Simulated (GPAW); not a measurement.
# furan-2,5-dithiol between two Ir chains: relaxation, then transmission at several levels

Aim: the conductance of furan-2,5-dithiol between two Ir chains after relaxation, and whether geometry, basis or functional moves it most.

Method: GPAW LCAO, PAW setups; relaxation of the junction within the symmetry of its start, lead ends held, in the first sound run; inputs show where later runs differ, in GPAW 26.7.0.

**1. Set-up**

The cell holds 25 atoms: 16 Ir, 2 S, 4 C, 1 O and 2 H. Cell: a = 14.120 Å, b = 9.000 Å, c = 42.643 Å, α = 90.0°, β = 90.0°, γ = 90.0°. Regions: left lead, 8 atoms (8 Ir); channel, 9 atoms (2 S, 4 C, 1 O and 2 H); right lead, 8 atoms (8 Ir). Vacuum lies along a and b. The structure is stacked along c, and the current runs across the ab planes.

**2. Relaxing the atoms**

Transmission follows bond lengths closely, so the atoms between the held lead ends are relaxed first, within whatever symmetry the start has.

Input file run.py:

```python
import json
from ase import Atoms
from ase.constraints import FixAtoms
from ase.optimize import BFGS
from gpaw import GPAW, FermiDirac

device = Atoms(
    ['Ir', 'Ir', 'Ir', 'Ir', 'Ir', 'Ir', 'Ir', 'Ir', 'S', 'C', 'O', 'H', 'C', 'C', 'C', 'S', 'H', 'Ir', 'Ir', 'Ir', 'Ir', 'Ir', 'Ir', 'Ir', 'Ir'],
    positions=[
        [7.05992, 4.50000, 1.15000],
        [7.05992, 4.50000, 3.45000],
        [7.05992, 4.50000, 5.75000],
        [7.05992, 4.50000, 8.05000],
        [7.05992, 4.50000, 10.35000],
        [7.05992, 4.50000, 12.65000],
        [7.05992, 4.50000, 14.95000],
        [7.05992, 4.50000, 17.25000],
        [4.98594, 4.49998, 18.45772],
        [5.25445, 4.49998, 20.17433],
        [6.50927, 4.49999, 20.70538],
        [3.25000, 4.49999, 21.06978],
        [4.32431, 4.49999, 21.19141],
        [6.39044, 4.49999, 22.06424],
        [5.05374, 4.50000, 22.40619],
        [7.78477, 4.49999, 23.10536],
        [4.64912, 4.50001, 23.40842],
        [7.05992, 4.50000, 25.39328],
        [7.05992, 4.50000, 27.69328],
        [7.05992, 4.50000, 29.99328],
        [7.05992, 4.50000, 32.29328],
        [7.05992, 4.50000, 34.59328],
        [7.05992, 4.50000, 36.89328],
        [7.05992, 4.50000, 39.19328],
        [7.05992, 4.50000, 41.49328]],
    cell=[[14.11984, 0.0, 0.0], [0.0, 9.0, 0.0], [0.0, 0.0, 42.64328]],
    pbc=True)

device.set_constraint(FixAtoms([0, 1, 2, 3, 4, 5, 6, 18, 19, 20, 21, 22, 23, 24]))
device.calc = GPAW(mode='lcao', basis='dzp', xc='PBE', h=0.18,
                   kpts={'size': (1, 1, 2), 'gamma': True},
                   symmetry={'tolerance': 1e-3, 'extra_ids': [1, 1, 1, 1, 1, 1, 1, 0, 0, 0, 0, 0, 0, 0, 0, 0, 0, 0, 1, 1, 1, 1, 1, 1, 1]},
                   occupations=FermiDirac(0.1), maxiter=250,
                   mixer=dict(beta=0.1, nmaxold=8, weight=100.0),
                   convergence=dict(density=0.0001), txt='relax.txt')
path = []
opt = BFGS(device, maxstep=0.15)
opt.attach(lambda: path.append((device.get_potential_energy(), device.positions.tolist(), device.get_forces().tolist())))
relaxed = bool(opt.run(fmax=0.05, steps=50))
json.dump(dict(relaxed=relaxed, path=path, positions=device.positions.tolist(), moments=device.get_magnetic_moments().tolist(),
               forces=device.get_forces(apply_constraint=False).tolist()), open('result.json', 'w'))
```

On the command line:

```console
$ OMP_NUM_THREADS=1 OPENBLAS_NUM_THREADS=1 python run.py
```

Output:

```text
Step          Energy          fmax
BFGS:    0     -131.327293        1.827384
BFGS:    1     -131.506361        1.368485
BFGS:    2     -131.604639        0.832785
BFGS:    3     -131.643882        0.487918
BFGS:    4     -131.652697        0.278145
BFGS:    5     -131.664760        0.406934
BFGS:    6     -131.678555        0.497824
BFGS:    7     -131.712222        0.732609
BFGS:    8     -131.774709        0.902868
BFGS:    9     -131.849407        0.985685
BFGS:   10     -131.918187        1.182399
BFGS:   11     -131.994357        1.525006
BFGS:   12     -132.146039        1.824481
BFGS:   13     -132.332061        1.407300
BFGS:   14     -132.434675        0.752005
BFGS:   15     -132.471854        0.514961
[...]
BFGS:   35     -132.619968        0.097384
BFGS:   36     -132.623380        0.126219
BFGS:   37     -132.622278        0.219882
BFGS:   38     -132.626870        0.098730
BFGS:   39     -132.605178        0.330199
BFGS:   40     -132.626767        0.056278
BFGS:   41     -132.626704        0.085705
BFGS:   42     -132.627902        0.045825
```

Run time: 2.2 h. Hardware: 1 thread of Arm Neoverse V1, shared host; peak memory 2.7 GiB.

This run has no spin polarisation, although Ir can carry a moment.

The steps of the relaxation (22 of 43):

```csv
step,energy less that of the first step (eV),largest force (eV/Å)
1,0.0000,1.8274
3,-0.2817,0.8328
5,-0.3301,0.2781
7,-0.3565,0.4978
9,-0.4639,0.9029
11,-0.6352,1.1824
13,-0.8827,1.8245
15,-1.1792,0.7520
17,-1.2455,0.5875
19,-1.2953,0.4975
21,-1.3212,0.2792
23,-1.3258,0.1634
25,-1.3289,0.1376
27,-1.3390,0.2176
29,-1.3500,0.2174
31,-1.3622,0.1874
33,-1.3690,0.1834
35,-1.3755,0.1739
37,-1.3839,0.1262
39,-1.3894,0.0987
41,-1.3886,0.0563
43,-1.3903,0.0458
```

The atoms that moved most (Å):

```csv
atom,dx,dy,dz,length
Ir18,-1.175,0.000,0.292,1.211
S9,1.127,0.000,-0.035,1.128
H12,0.470,0.000,-0.899,1.015
S16,-0.659,0.000,0.750,0.998
Ir8,0.821,0.000,-0.107,0.828
H17,-0.603,0.000,-0.514,0.792
C10,0.708,0.000,-0.026,0.708
O11,0.414,0.000,0.448,0.610
```

The relaxation lowered the energy of the cell by 1.39 eV (energies extrapolated to zero smearing; the optimiser's log prints free energies). The largest force left on a free atom is 0.046 eV/Å.

**3. GPAW, dzp**

The script solves lead and junction separately, takes H and S in the orbital basis, and joins semi-infinite leads through their self-energies; the dzp basis is the working standard.

This step: GPAW LCAO, PAW setups; Landauer transmission from Green's functions with principal layers (ASE), zero bias (GPAW 26.7.0).

Input file run.py:

```python
import json
import numpy as np
from ase import Atoms
from ase.transport.calculators import TransportCalculator
from gpaw import GPAW, FermiDirac
from gpaw.lcao.tools import get_lcao_hamiltonian
from scipy.linalg import eigh

# The junction with lead layers at both ends, along the third cell vector
device = Atoms(
    ['Ir', 'Ir', 'Ir', 'Ir', 'Ir', 'Ir', 'Ir', 'Ir', 'S', 'C', 'O', 'H', 'C', 'C', 'C', 'S', 'H', 'Ir', 'Ir', 'Ir', 'Ir', 'Ir', 'Ir', 'Ir', 'Ir'],
    positions=[
        [7.05992, 4.50000, 1.15000],
        [7.05992, 4.50000, 3.45000],
        [7.05992, 4.50000, 5.75000],
        [7.05992, 4.50000, 8.05000],
        [7.05992, 4.50000, 10.35000],
        [7.05992, 4.50000, 12.65000],
        [7.05992, 4.50000, 14.95000],
        [7.88118, 4.50000, 17.14342],
        [6.11318, 4.49998, 18.42223],
        [5.96235, 4.49998, 20.14820],
        [6.92360, 4.49999, 21.15353],
        [3.71973, 4.49999, 20.17040],
        [4.66591, 4.49999, 20.73432],
        [6.22565, 4.49999, 22.37839],
        [4.83266, 4.50000, 22.12116],
        [7.12591, 4.49999, 23.85487],
        [4.04657, 4.50001, 22.89464],
        [5.88479, 4.50000, 25.68533],
        [7.05992, 4.50000, 27.69328],
        [7.05992, 4.50000, 29.99328],
        [7.05992, 4.50000, 32.29328],
        [7.05992, 4.50000, 34.59328],
        [7.05992, 4.50000, 36.89328],
        [7.05992, 4.50000, 39.19328],
        [7.05992, 4.50000, 41.49328]],
    cell=[[14.11984, 0.0, 0.0], [0.0, 9.0, 0.0], [0.0, 0.0, 42.64328]],
    pbc=True)

# One principal layer of the lead: the first 5 atoms of the device
lead = Atoms(
    ['Ir', 'Ir', 'Ir', 'Ir', 'Ir'],
    positions=[
        [7.05992, 4.50000, 1.15000],
        [7.05992, 4.50000, 3.45000],
        [7.05992, 4.50000, 5.75000],
        [7.05992, 4.50000, 8.05000],
        [7.05992, 4.50000, 10.35000]],
    cell=[[14.11984, 0.0, 0.0], [0.0, 9.0, 0.0], [0.0, 0.0, 11.5]],
    pbc=True)

settings = dict(mode='lcao', basis='dzp', xc='PBE', h=0.18,
                occupations=FermiDirac(0.1), maxiter=250,
                mixer=dict(beta=0.1, nmaxold=8, weight=100.0),
                convergence=dict(density=0.0001))
energies = np.arange(-2, 2 + 1e-9, 0.025)
eta = 0.0001
n1, n2 = 1, 1
# k and -k transmit alike, so half of the mesh across the current serves
mesh = [(i, j) for i in range(n1) for j in range(n2) if (i, j) <= (-i % n1, -j % n2)]
weights = np.array([1 if (i, j) == (-i % n1, -j % n2) else 2 for i, j in mesh]) / (n1 * n2)

# [... helper functions left out ...]
fermi_lead = ground_state(lead, (1, 1, 10), 'lead.txt')
fermi_device = ground_state(device, (1, 1, 2), 'device.txt')
# [... loop over the mesh left out, but for ...]
        # Shift the lead onto the potential of the device's first layer
        shift = ((H[:, 0, 0] - H0[:, 0, 0]) / S0[0, 0]).real.mean()
# [...]
kT = 8.617333e-5 * 300
bias = [0.1, 0.2, 0.5, 1.0, 1.5, 2.0]
# [... integrals and printing left out ...]
```

Output:

```text
basis functions: device 533, principal layer 135
Fermi level: lead -4.4300 eV, device -4.1620 eV; lead shifted by -0.0085 eV
largest coupling past the next layer 1.48e-06 eV, largest misfit of the first layer 0.112 eV
  E-E_F (eV)   T (one spin)  [channel counts left out]
    -2.000    6.7938e-02
    -1.975    7.7326e-02
    -1.950    8.9095e-02
    -1.925    1.0416e-01
    -1.900    1.2379e-01
    -1.875    1.4985e-01
    -1.850    1.8506e-01
    -1.825    2.3349e-01
    -1.800    3.0081e-01
    -1.775    3.9380e-01
    -1.750    5.1671e-01
    -1.725    6.5993e-01
    -1.700    7.8286e-01
    -1.675    8.2361e-01
    -1.650    7.6148e-01
    -1.625    6.4211e-01
[...]
1.825    5.6509e-03
     1.850    5.2006e-03
     1.875    4.5246e-03
     1.900    3.4489e-03
     1.925    1.0773e-03
     1.950    8.1056e-05
     1.975    1.3013e-03
     2.000    4.4616e-03
conductance at 300 K: 0.62463 G0 a cell; thermopower 12.29 uV/K
current from the zero-bias T(E) at 0.1 V: 4.7732 uA
current from the zero-bias T(E) at 0.2 V: 9.0738 uA
current from the zero-bias T(E) at 0.5 V: 19.433 uA
current from the zero-bias T(E) at 1.0 V: 44.316 uA
current from the zero-bias T(E) at 1.5 V: 59.609 uA
current from the zero-bias T(E) at 2.0 V: 65.818 uA
```

Elapsed: 8.8 min, on 1 thread; peak memory 3 GiB.

This step gave:

```yaml
conductance: 0.6246 G₀
largest_coupling_past_the_next_principal_layer: 1.48e-6 eV
largest_misfit_of_the_first_principal_layer: 0.1119 eV
shift_that_aligns_the_lead: -0.008464 eV
basis_functions_of_the_junction: 533
basis_functions_of_a_principal_layer: 135
transmission_at_the_fermi_level_one_spin: 0.6503
```

One spin. The transmission, zone mean by energy, zero at the Fermi level:

```csv
energy (eV),"transmission, zone mean"
-2.000,0.0679
-1.900,0.124
-1.800,0.301
-1.700,0.783
-1.675,0.824
-1.600,0.519
-1.500,0.242
-1.400,0.163
-1.300,0.218
-1.200,0.198
-1.100,0.192
-1.000,0.216
-0.900,0.285
-0.800,0.358
-0.700,0.516
-0.600,0.819
-0.500,1.00
-0.400,0.892
-0.300,0.758
-0.200,0.745
-0.100,0.659
0.000,0.650
0.075,0.794
0.100,0.181
0.200,0.108
0.300,0.209
0.400,0.993
0.500,0.161
0.600,0.0433
0.700,0.0203
0.800,0.0125
0.900,0.00908
1.000,0.00709
1.100,0.00599
1.200,0.00553
1.300,0.00550
1.400,0.00570
1.500,0.00600
1.600,0.00628
1.700,0.00639
1.800,0.00595
1.900,0.00345
2.000,0.00446
```

Not self-consistent under bias; the bias window is split evenly. Current through one cell, from the zero-bias transmission against bias:

```csv
bias (V),"current through one cell, from the zero-bias transmission (μA)"
0.100,4.77
0.200,9.07
0.500,19.4
1.000,44.3
1.500,59.6
2.000,65.8
```

Table of transmission of the three most open eigenchannels by energy, zero at the Fermi level:

```csv
energy (eV),channel 1,channel 2,channel 3
-2.000,0.0570,0.0107,2.3e-4
-1.800,0.288,0.0123,3.3e-4
-1.600,0.507,0.0119,3.1e-4
-1.400,0.156,0.00693,1.9e-4
-1.200,0.170,0.0274,6.4e-4
-1.000,0.148,0.0666,9.7e-4
-0.800,0.280,0.0768,0.00102
-0.600,0.772,0.0461,9.4e-4
-0.400,0.865,0.0267,8.9e-4
-0.200,0.727,0.0167,8.7e-4
0.000,0.640,0.00975,7.8e-4
0.200,0.102,0.00538,4.2e-4
0.400,0.989,0.00385,2.6e-4
0.600,0.0404,0.00274,1.3e-4
0.800,0.0104,0.00201,3.8e-5
1.000,0.00549,0.00160,0
1.200,0.00400,0.00144,9.6e-5
1.400,0.00341,0.00198,3.1e-4
1.600,0.00303,0.00268,5.7e-4
1.800,0.00292,0.00212,9.2e-4
2.000,0.00446,6.8e-11,6.8e-11
```

Couplings past the next layer reach 1.5e-6 eV, small enough to drop; the matrix elements of the cell's first layer differ from the bulk lead's by up to 0.11 eV. That layer keeps its own values in the calculation, and only beyond it is the lead taken as perfect. The Fermi levels of lead and junction count from different zeros of potential, one for each periodic cell; with both set to zero, the small remaining shift is what aligns them. Without spin-orbit coupling, which is large for these atoms, channel counts and T are those of the scalar-relativistic bands. By hand: G = 0.6246 × 77.48 μS = 48.4 μS, a resistance of 20.7 kΩ; at 0.1 V a linear junction would pass 4.84 μA, and the integral over the bias window gives 4.77 μA.

**4. GPAW, szp: basis = "szp(dzp)"**

The second zeta is dropped, the polarisation orbitals stay.

run.py, as its differences from that of step 3:

```diff
@@ -52,3 +52,3 @@
 
-settings = dict(mode='lcao', basis='dzp', xc='PBE', h=0.18,
+settings = dict(mode='lcao', basis='szp(dzp)', xc='PBE', h=0.18,
                 occupations=FermiDirac(0.1), maxiter=250,
```

Output:

```text
basis functions: device 311, principal layer 75
Fermi level: lead -4.1466 eV, device -4.0498 eV; lead shifted by -0.0139 eV
largest coupling past the next layer 1.48e-06 eV, largest misfit of the first layer 0.128 eV
  E-E_F (eV)   T (one spin)  channels
    -2.000    1.5601e-01    4.0000
    -1.975    1.9455e-01    4.0000
    -1.950    2.4784e-01    4.0000
    -1.925    3.2208e-01    4.0000
    -1.900    4.2421e-01    4.0000
    -1.875    5.5617e-01    4.0000
    -1.850    6.9975e-01    4.0000
    -1.825    8.0055e-01    4.0000
    -1.800    7.9866e-01    4.0000
    -1.775    7.0064e-01    4.0000
    -1.750    5.6838e-01    4.0000
    -1.725    4.4858e-01    4.0000
    -1.700    3.5528e-01    4.0000
    -1.675    2.8638e-01    4.0000
    -1.650    2.3606e-01    4.0000
    -1.625    1.9905e-01    4.0000
[...]
1.825    8.6860e-03    3.0000
     1.850    8.3055e-03    3.0000
     1.875    7.6481e-03    3.0000
     1.900    6.5329e-03    3.0000
     1.925    4.5135e-03    3.0000
     1.950    5.2396e-05    1.0000
     1.975    2.5756e-03    1.0000
     2.000    9.0825e-03    1.0000
conductance at 300 K: 0.6657 G0 a cell; thermopower 12.19 uV/K
current from the zero-bias T(E) at 0.1 V: 5.0548 uA
current from the zero-bias T(E) at 0.2 V: 9.5515 uA
current from the zero-bias T(E) at 0.5 V: 21.457 uA
current from the zero-bias T(E) at 1.0 V: 44.714 uA
current from the zero-bias T(E) at 1.5 V: 57.921 uA
current from the zero-bias T(E) at 2.0 V: 63.053 uA
```

Elapsed: 5.2 min, on 1 thread; peak memory 2.9 GiB.

This step gave:

- conductance: 0.6657 G₀
- largest misfit of the first principal layer: 0.1284 eV
- shift that aligns the lead: -0.01395 eV
- basis functions of the junction: 311
- basis functions of a principal layer: 75
- transmission at the Fermi level (one spin): 0.7107
- open channels of the lead at the Fermi level (one spin): 6

One spin. The transmission, zone mean by energy, zero at the Fermi level:

```csv
energy (eV),"transmission, zone mean"
-2.000,0.156
-1.900,0.424
-1.825,0.801
-1.800,0.799
-1.700,0.355
-1.600,0.171
-1.500,0.113
-1.400,0.0923
-1.300,0.115
-1.200,0.132
-1.100,0.152
-1.000,0.175
-0.900,0.242
-0.800,0.299
-0.700,0.427
-0.600,0.752
-0.500,0.998
-0.475,1.01
-0.400,0.916
-0.300,0.748
-0.200,0.741
-0.100,0.671
0.000,0.711
0.100,0.279
0.200,0.213
0.300,0.978
0.400,0.138
0.500,0.0349
0.600,0.0162
0.700,0.00993
0.800,0.00705
0.900,0.00566
1.000,0.00493
1.100,0.00482
1.200,0.00518
1.300,0.00581
1.400,0.00657
1.500,0.00737
1.600,0.00815
1.700,0.00879
1.800,0.00889
1.900,0.00653
2.000,0.00908
```

Crossings of the lead's bands, unfolded to its shortest repeat. Table of open channels, zone mean by energy, zero at the Fermi level:

energy (eV), open channels, zone mean and a bar from the least value:
```
   -2.000       4.00 ##################
   -1.900       4.00 ##################
   -1.800       4.00 ##################
   -1.700       4.00 ##################
   -1.600       4.00 ##################
   -1.500       4.00 ##################
   -1.400       4.00 ##################
   -1.300       6.00 ##############################
   -1.200       6.00 ##############################
   -1.100       6.00 ##############################
   -1.000       6.00 ##############################
   -0.900       6.00 ##############################
   -0.800       6.00 ##############################
   -0.700       6.00 ##############################
   -0.600       6.00 ##############################
   -0.500       6.00 ##############################
   -0.400       6.00 ##############################
   -0.300       6.00 ##############################
   -0.200       6.00 ##############################
   -0.100       6.00 ##############################
    0.000       6.00 ##############################
    0.100       4.00 ##################
    0.200       4.00 ##################
    0.300       4.00 ##################
    0.400       4.00 ##################
    0.500       4.00 ##################
    0.600       4.00 ##################
    0.700       4.00 ##################
    0.800       3.00 ############
    0.900       3.00 ############
    1.000       3.00 ############
    1.100       3.00 ############
    1.200       3.00 ############
    1.300       3.00 ############
    1.400       3.00 ############
    1.500       3.00 ############
    1.600       3.00 ############
    1.700       3.00 ############
    1.800       3.00 ############
    1.900       3.00 ############
    2.000       1.00
```

Not self-consistent under bias; the bias window is split evenly. Table of current through one cell, from the zero-bias transmission by bias:

```csv
bias (V),"current through one cell, from the zero-bias transmission (μA)"
0.100,5.05
0.200,9.55
0.500,21.5
1.000,44.7
1.500,57.9
2.000,63.1
```

Table of transmission of the three most open eigenchannels by energy, zero at the Fermi level:

```csv
energy (eV),channel 1,channel 2,channel 3
-2.000,0.145,0.0105,1.7e-4
-1.900,0.412,0.0122,2.2e-4
-1.800,0.785,0.0136,2.4e-4
-1.700,0.341,0.0143,2.5e-4
-1.600,0.157,0.0141,2.4e-4
-1.500,0.0996,0.0127,2.3e-4
-1.400,0.0823,0.00977,1.8e-4
-1.300,0.106,0.00878,1.5e-4
-1.200,0.107,0.0245,4.8e-4
-1.100,0.104,0.0471,6.5e-4
-1.000,0.107,0.0667,7.8e-4
-0.900,0.151,0.0903,9.0e-4
-0.800,0.217,0.0807,9.0e-4
-0.700,0.364,0.0625,9.2e-4
-0.600,0.707,0.0446,8.9e-4
-0.500,0.966,0.0314,8.7e-4
-0.400,0.891,0.0237,8.7e-4
-0.300,0.729,0.0183,8.4e-4
-0.200,0.726,0.0146,8.4e-4
-0.100,0.659,0.0114,8.3e-4
0.000,0.701,0.00865,7.6e-4
0.100,0.273,0.00499,6.1e-4
0.200,0.208,0.00424,4.9e-4
0.300,0.974,0.00347,4.0e-4
0.400,0.135,0.00282,3.2e-4
0.500,0.0324,0.00231,2.3e-4
0.600,0.0141,0.00192,1.6e-4
0.700,0.00822,0.00162,8.9e-5
0.800,0.00569,0.00133,2.6e-5
0.900,0.00443,0.00122,7.5e-6
1.000,0.00375,0.00117,4.7e-6
1.100,0.00338,0.00139,5.8e-5
1.200,0.00319,0.00185,1.4e-4
1.300,0.00312,0.00246,2.3e-4
1.400,0.00313,0.00311,3.3e-4
1.500,0.00371,0.00322,4.4e-4
1.600,0.00421,0.00336,5.8e-4
1.700,0.00454,0.00348,7.7e-4
1.800,0.00457,0.00331,1.0e-3
1.900,0.00350,0.00184,0.00120
2.000,0.00908,7.6e-10,1.1e-10
```

The conductance, 0.666 G₀, lies 6.6 % above that of the dzp run.

[end of part 1 of 2]

[Logs are printed without paths, hosts, clocks, repeated set-up lines and the standing remarks that a program may print on its own settings, such as how far it seeks lower states.]

[Hosts, paths, dates, database ids (printed as entryN), source tags and the programs' standing remarks are cut or masked in the printed files.]
